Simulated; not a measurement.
# U and J of Fe in NaFeCl3 in a distorted perovskite structure from cRPA, part 2 of 2

Wanted: U, U′ and J for a model of NaFeCl3 in a distorted perovskite structure, with the screening inside the target bands removed.

PBE, without spin polarisation; plane waves, no spin–orbit coupling.

So far. Step 4 (Target: d shell, bands v3 to c2 (sum over bands …): On average 86 % of these bands' weight lies on the d shell and 12 % on ligand p. Step 5 (Target: d shell, bands v3 to c2 (loose bound, smooth …): On average 86 % of these bands' weight lies on the d shell and 12 % on ligand p.

## Step 6: Target: d shell with ligand p, bands v12 to c2 (loose bound)

With the ligand bands in the model the orbitals are more compact and transitions between ligand and shell no longer screen. The screening is solved for all empty bands at once, to a loose bound.

Input file input.yaml:

```yaml
crystal:
  lattice:
    - [4.948005081, 0.0, -0.046952705]
    - [0.0, 5.003942899, 0.0]
    - [-0.046952705, 0.0, 4.948005081]
  atoms:
    - { symbol: Na, position: [0.5, 0.5, 0.5] }
    - { symbol: Fe, position: [0.0, 0.0, 0.0] }
    - { symbol: Cl, position: [0.5, 0.0, 0.0] }
    - { symbol: Cl, position: [0.0, 0.5, 0.0] }
    - { symbol: Cl, position: [0.0, 0.0, 0.5] }
kpoints:
  mp_grid: { grid: [3, 3, 3] }
hamiltonian:
  xc: pbe
scf:
  occupations: { method: fermi_dirac, width: 0.1 }
  n_extra_bands: 16
output:
  eigenvalues: true
  crpa:
    kmesh: [3, 3, 3]
    target_bands: [v12, c2]
    projections: [{ species: Fe, l: d }, { species: Cl, l: p }]
    accuracy: low
magnetization:
  spin_polarized: false
```

The run is started by

```console
$ dft run input.yaml --threads 4 --pin off --max-ram 8192MiB --backend cpu --events-out ev --progress --plain --runs-dir out
```

Numbers of over 12 decimals in the logs are rounded to 6 here.

Output:

```text
[...]
Crystal: 5 atoms, lattice volume = 122.499 Å³
Basis set: ecut = 420 eV, 2409 PW (Γ)
Bands: 39, of which v1, the nominal top of the filled ones, is band 23 counted from 1 (22 counted from 0)
Symmetry: 8 space group operations
[...]
k-points: 8 of 27
[...]
screened: U = 6.3725 eV, U' = 5.3441 eV, J = 0.4978 eV
      screened, to within: U = 6.5e-2 eV, U' = 6.5e-2 eV, J = 5.8e-3 eV
      bare: V = 13.6430 eV, V' = 12.1464 eV, J = 0.7243 eV
    Site 4, 3P, 3 of 3 p orbitals (Wannier functions 12, 13, 14; wannier90's mr 1, 2, 3):
      screened: U = 6.3729 eV, U' = 5.3434 eV, J = 0.4981 eV
      screened, to within: U = 6.5e-2 eV, U' = 6.5e-2 eV, J = 5.8e-3 eV
      bare: V = 13.6553 eV, V' = 12.1562 eV, J = 0.7250 eV
[...]
[key lines of the parts left out:]
SCF converged after 9 iterations
Free energy (F): -9209.022087 eV
Fermi energy:    3.863864 eV
```

Run time: 2.1 min. Hardware: 4 threads of Arm Neoverse V2, shared host; peak memory 0.8 GiB.

On average 35 % of these bands' weight lies on the d shell and 62 % on ligand p.

```tsv
shell	U (eV)	U′ (eV)	J (eV)	bare U (eV)	bare J (eV)
Fe2 d	8.51	7.22	0.65	22.77	0.78
Cl3 p	6.37	5.34	0.50	13.66	0.72
Cl4 p	6.37	5.34	0.50	13.64	0.72
Cl5 p	6.37	5.34	0.50	13.66	0.72
```

## Step 7: Target: d shell with ligand p, bands v12 to c2 (sum over bands, screening cutoff 68 eV, 20 empty bands)

With the ligand bands in the model the orbitals are more compact and transitions between ligand and shell no longer screen. The screening is summed over a limited number of empty bands, which is cheaper and leaves a tail out.

input.yaml: that of step 6 with these lines changed.

```diff
@@ -24,3 +24,5 @@
     projections: [{ species: Fe, l: d }, { species: Cl, l: p }]
-    accuracy: low
+    accuracy: sum_over_states
+    n_empty_bands: 20
+    ecut_chi: 68
 magnetization:
```

Output:

```text
[...]
Crystal: 5 atoms, lattice volume = 122.499 Å³
Basis set: ecut = 420 eV, 2409 PW (Γ)
Bands: 39, of which v1, the nominal top of the filled ones, is band 23 counted from 1 (22 counted from 0)
Symmetry: 8 space group operations
[...]
k-points: 8 of 27
[...]
screened: U = 6.8879 eV, U' = 5.6669 eV, J = 0.5891 eV
      bare: V = 13.6553 eV, V' = 12.1562 eV, J = 0.7250 eV
    Site 3, 3P, 3 of 3 p orbitals (Wannier functions 9, 10, 11; wannier90's mr 1, 2, 3):
      screened: U = 6.8796 eV, U' = 5.6611 eV, J = 0.5893 eV
      bare: V = 13.6430 eV, V' = 12.1464 eV, J = 0.7243 eV
    Site 4, 3P, 3 of 3 p orbitals (Wannier functions 12, 13, 14; wannier90's mr 1, 2, 3):
      screened: U = 6.8879 eV, U' = 5.6669 eV, J = 0.5891 eV
      bare: V = 13.6553 eV, V' = 12.1562 eV, J = 0.7250 eV
[...]
[key lines of the parts left out:]
SCF converged after 9 iterations
Free energy (F): -9209.022087 eV
Fermi energy:    3.863864 eV
```

Wall time 19 s (4 threads); peak memory 0.63 GiB; 71 s of CPU time.

On average 35 % of these bands' weight lies on the d shell and 62 % on ligand p.

```tsv
shell	U (eV)	U′ (eV)	J (eV)	bare U (eV)	bare J (eV)
Fe2 d	9.76	8.38	0.68	22.77	0.78
Cl3 p	6.89	5.67	0.59	13.66	0.72
Cl4 p	6.88	5.66	0.59	13.64	0.72
Cl5 p	6.89	5.67	0.59	13.66	0.72
```

## Step 8: Target: d shell with ligand p, bands v12 to c2 (loose bound, smooth pair densities)

With the ligand bands in the model the orbitals are more compact and transitions between ligand and shell no longer screen. The screening is solved for all empty bands at once, to a loose bound. Pair densities without the part inside the atoms miss short-range charge.

input.yaml: that of step 7 with these lines changed.

```diff
@@ -24,5 +24,4 @@
     projections: [{ species: Fe, l: d }, { species: Cl, l: p }]
-    accuracy: sum_over_states
-    n_empty_bands: 20
-    ecut_chi: 68
+    accuracy: low
+    pair_densities: pseudo
 magnetization:
```

Output:

```text
[...]
Crystal: 5 atoms, lattice volume = 122.499 Å³
Basis set: ecut = 420 eV, 2409 PW (Γ)
Bands: 39, of which v1, the nominal top of the filled ones, is band 23 counted from 1 (22 counted from 0)
Symmetry: 8 space group operations
[...]
k-points: 8 of 27
[...]
screened, sum over states alone: U = 6.8312 eV, U' = 5.5489 eV, J = 0.6144 eV
      bare: V = 13.6430 eV, V' = 12.1464 eV, J = 0.7243 eV
    Site 4, 3P, 3 of 3 p orbitals (Wannier functions 12, 13, 14; wannier90's mr 1, 2, 3):
      screened: U = 6.3795 eV, U' = 5.3438 eV, J = 0.5012 eV
      screened, to within: U = 2.6e-2 eV, U' = 2.6e-2 eV, J = 2.8e-3 eV
      screened, sum over states alone: U = 6.8335 eV, U' = 5.5507 eV, J = 0.6149 eV
      bare: V = 13.6553 eV, V' = 12.1562 eV, J = 0.7250 eV
[...]
[key lines of the parts left out:]
SCF converged after 9 iterations
Free energy (F): -9209.022087 eV
Fermi energy:    3.863864 eV
```

Elapsed: 1.9 min, on 4 threads; peak memory 0.76 GiB; 7.4 min of CPU time.

On average 35 % of these bands' weight lies on the d shell and 62 % on ligand p.

```tsv
shell	U (eV)	U′ (eV)	J (eV)	bare U (eV)	bare J (eV)
Fe2 d	8.54	7.17	0.69	22.77	0.78
Cl3 p	6.38	5.34	0.50	13.66	0.72
Cl4 p	6.38	5.34	0.50	13.64	0.72
Cl5 p	6.38	5.34	0.50	13.66	0.72
```

## Step 9: Side by side

```tsv
target	settings	U(Fe) (eV)	J (eV)	U over bare U	CPU time
d shell	loose bound	4.80	0.52	0.24	2.6 min
d shell	sum over bands, screening cutoff 68 eV, 20 empty bands	5.36	0.56	0.27	14 s
d shell	loose bound, smooth pair densities	4.88	0.55	0.25	2.4 min
d shell with ligand p	loose bound	8.51	0.65	0.37	8 min
d shell with ligand p	sum over bands, screening cutoff 68 eV, 20 empty bands	9.76	0.68	0.43	71 s
d shell with ligand p	loose bound, smooth pair densities	8.54	0.69	0.38	7.4 min
```

## Step 10: What came out

```json
{
  "U(Fe), d shell": "4.80 eV",
  "U(Fe), d shell with ligand p": "8.51 eV",
  "J(Fe), d shell": "0.517 eV",
  "J(Fe), d shell with ligand p": "0.649 eV"
}
```

**Reading.** For Fe in NaFeCl3 in a distorted perovskite structure the d shell model has U = 4.80 eV and J = 0.52 eV. In the d shell model screening cuts U from 19.6 to 4.80 eV, while J keeps 79 % of its bare value, since exchange moves no net charge and is hard to screen. U depends on the model: 4.80 eV for d shell and 8.51 eV for d shell with ligand p. A wider target removes more screening and makes the orbitals more compact. The plain sum over bands gives 5.36 eV, +12 % from the bounded value, at 0.093 times its CPU time. The open shell is treated without spin polarisation, as is usual for a model's starting point; a magnetic state would screen otherwise. The values are static and belong to projected orbitals on a coarse mesh, with which they are not converged; they are not the U of linear response. The cell was built from a prototype and relaxed; a distortion that needs a larger cell, or another structure that the compound may prefer, is not captured.

[Logs and program files are shortened in this print: banners, set-up blocks, solver, clock and traceback lines can be left out without a mark of their own.]

[Logs are printed without paths, hosts, clocks, repeated set-up lines and the standing remarks that a program may print on its own settings, such as how far it seeks lower states.]

[Hosts, paths, dates, database ids (printed as entryN), source tags and the programs' standing remarks are cut or masked in the printed files.]

[Where a cell is said to come from a database of computed structures, the database is the Materials Project.]
